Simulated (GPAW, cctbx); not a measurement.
# What do these deviations say about the bonding?

Mg3RuS, Pm-3m (no. 221), a = 4.6790 Å, b = 4.6790 Å, c = 4.6790 Å, α = 90.00°, β = 90.00°, γ = 90.00°.

| atom | mult. | x | y | z |
| --- | --- | --- | --- | --- |
| Ru1 | 1 | 0 | 0 | 0 |
| S1 | 1 | 1/2 | 1/2 | 1/2 |
| Mg1 | 3 | 1/2 | 1/2 | 0 |

The cell comes from substitution in a known structure type and wasn't matched to any measured phase.

Absolute values of the static structure factors of the conventional cell from DFT (PBE, GPAW) against free spherical atoms, in electrons:

```csv
hkl,d (Å),free atoms,crystal
010,4.679,16.06,16.14
011,3.309,40.91,41.19
111,2.701,51.18,50.64
020,2.340,70.65,70.51
021,2.092,14.53,14.39
121,1.910,33.54,33.40
022,1.654,60.95,60.95
122,1.560,13.03,13.15
030,1.560,13.03,12.86
031,1.480,29.78,29.63
```

**Question.** Which way does charge move, and which reflections show it best?

Project each element's phase sum on the total phase. At low angle |F| should rise if density moves to atoms that scatter in phase and fall if it moves to atoms that scatter against it.

| hkl | Ru in phase | S in phase | Mg in phase | change (e) | (%) |
| --- | --- | --- | --- | --- | --- |
| 010 | +1.0 | -1.0 | -1.0 | +0.08 | +0.5 |
| 011 | +1.0 | +1.0 | -1.0 | +0.28 | +0.7 |
| 111 | +1.0 | -1.0 | +3.0 | -0.54 | -1.1 |
| 020 | +1.0 | +1.0 | +3.0 | -0.13 | -0.2 |
| 021 | +1.0 | -1.0 | -1.0 | -0.13 | -0.9 |
| 121 | +1.0 | +1.0 | -1.0 | -0.14 | -0.4 |
| 022 | +1.0 | +1.0 | +3.0 | 0.00 | 0.0 |
| 122 | +1.0 | -1.0 | -1.0 | +0.12 | +0.9 |

Low-angle reflections that set elements apart and change by more than 0.05 e: 010, 011, 111, 021 and 121. The real-space density gives Voronoi charges Ru -0.34, S -0.32, Mg +0.22 e. The signs that these charges predict hold for 010, 011 and 111 and fail for 021 and 121, so the simple rule can't give the direction here. The reflections see the density near the nuclei and the atoms' change of size and shape; Voronoi cells count what crosses the midplanes.

What the underlying runs cost (Mg3RuS), on shared hosts:

| program | run | level | atoms | k-mesh | cutoff | hardware | wall time |
| --- | --- | --- | --- | --- | --- | --- | --- |
| GPAW | relaxation | PBE | 5 | 4×4×4 | 570 eV | 4 MPI ranks of Arm Neoverse N1 | 66 s |
| GPAW | SCF and density | PBE | 5 | 5×5×5 | 450 eV | 4 MPI ranks of Arm Neoverse N1 | 21 s |
| cctbx | structure factors | – | – | – | – | 1 thread of Arm Neoverse N1 | 0.52 s |

Each time is that of one step. Some steps read the files of earlier runs, which need not all be listed here.

[Outputs are excerpts: Python notices, other lines and further rows are left out; steps that failed or that the build refused (PBEsol, TPSS) are not shown.]

[Logs are printed without paths, hosts, clocks, repeated set-up lines and the standing remarks that a program may print on its own settings, such as how far it seeks lower states.]
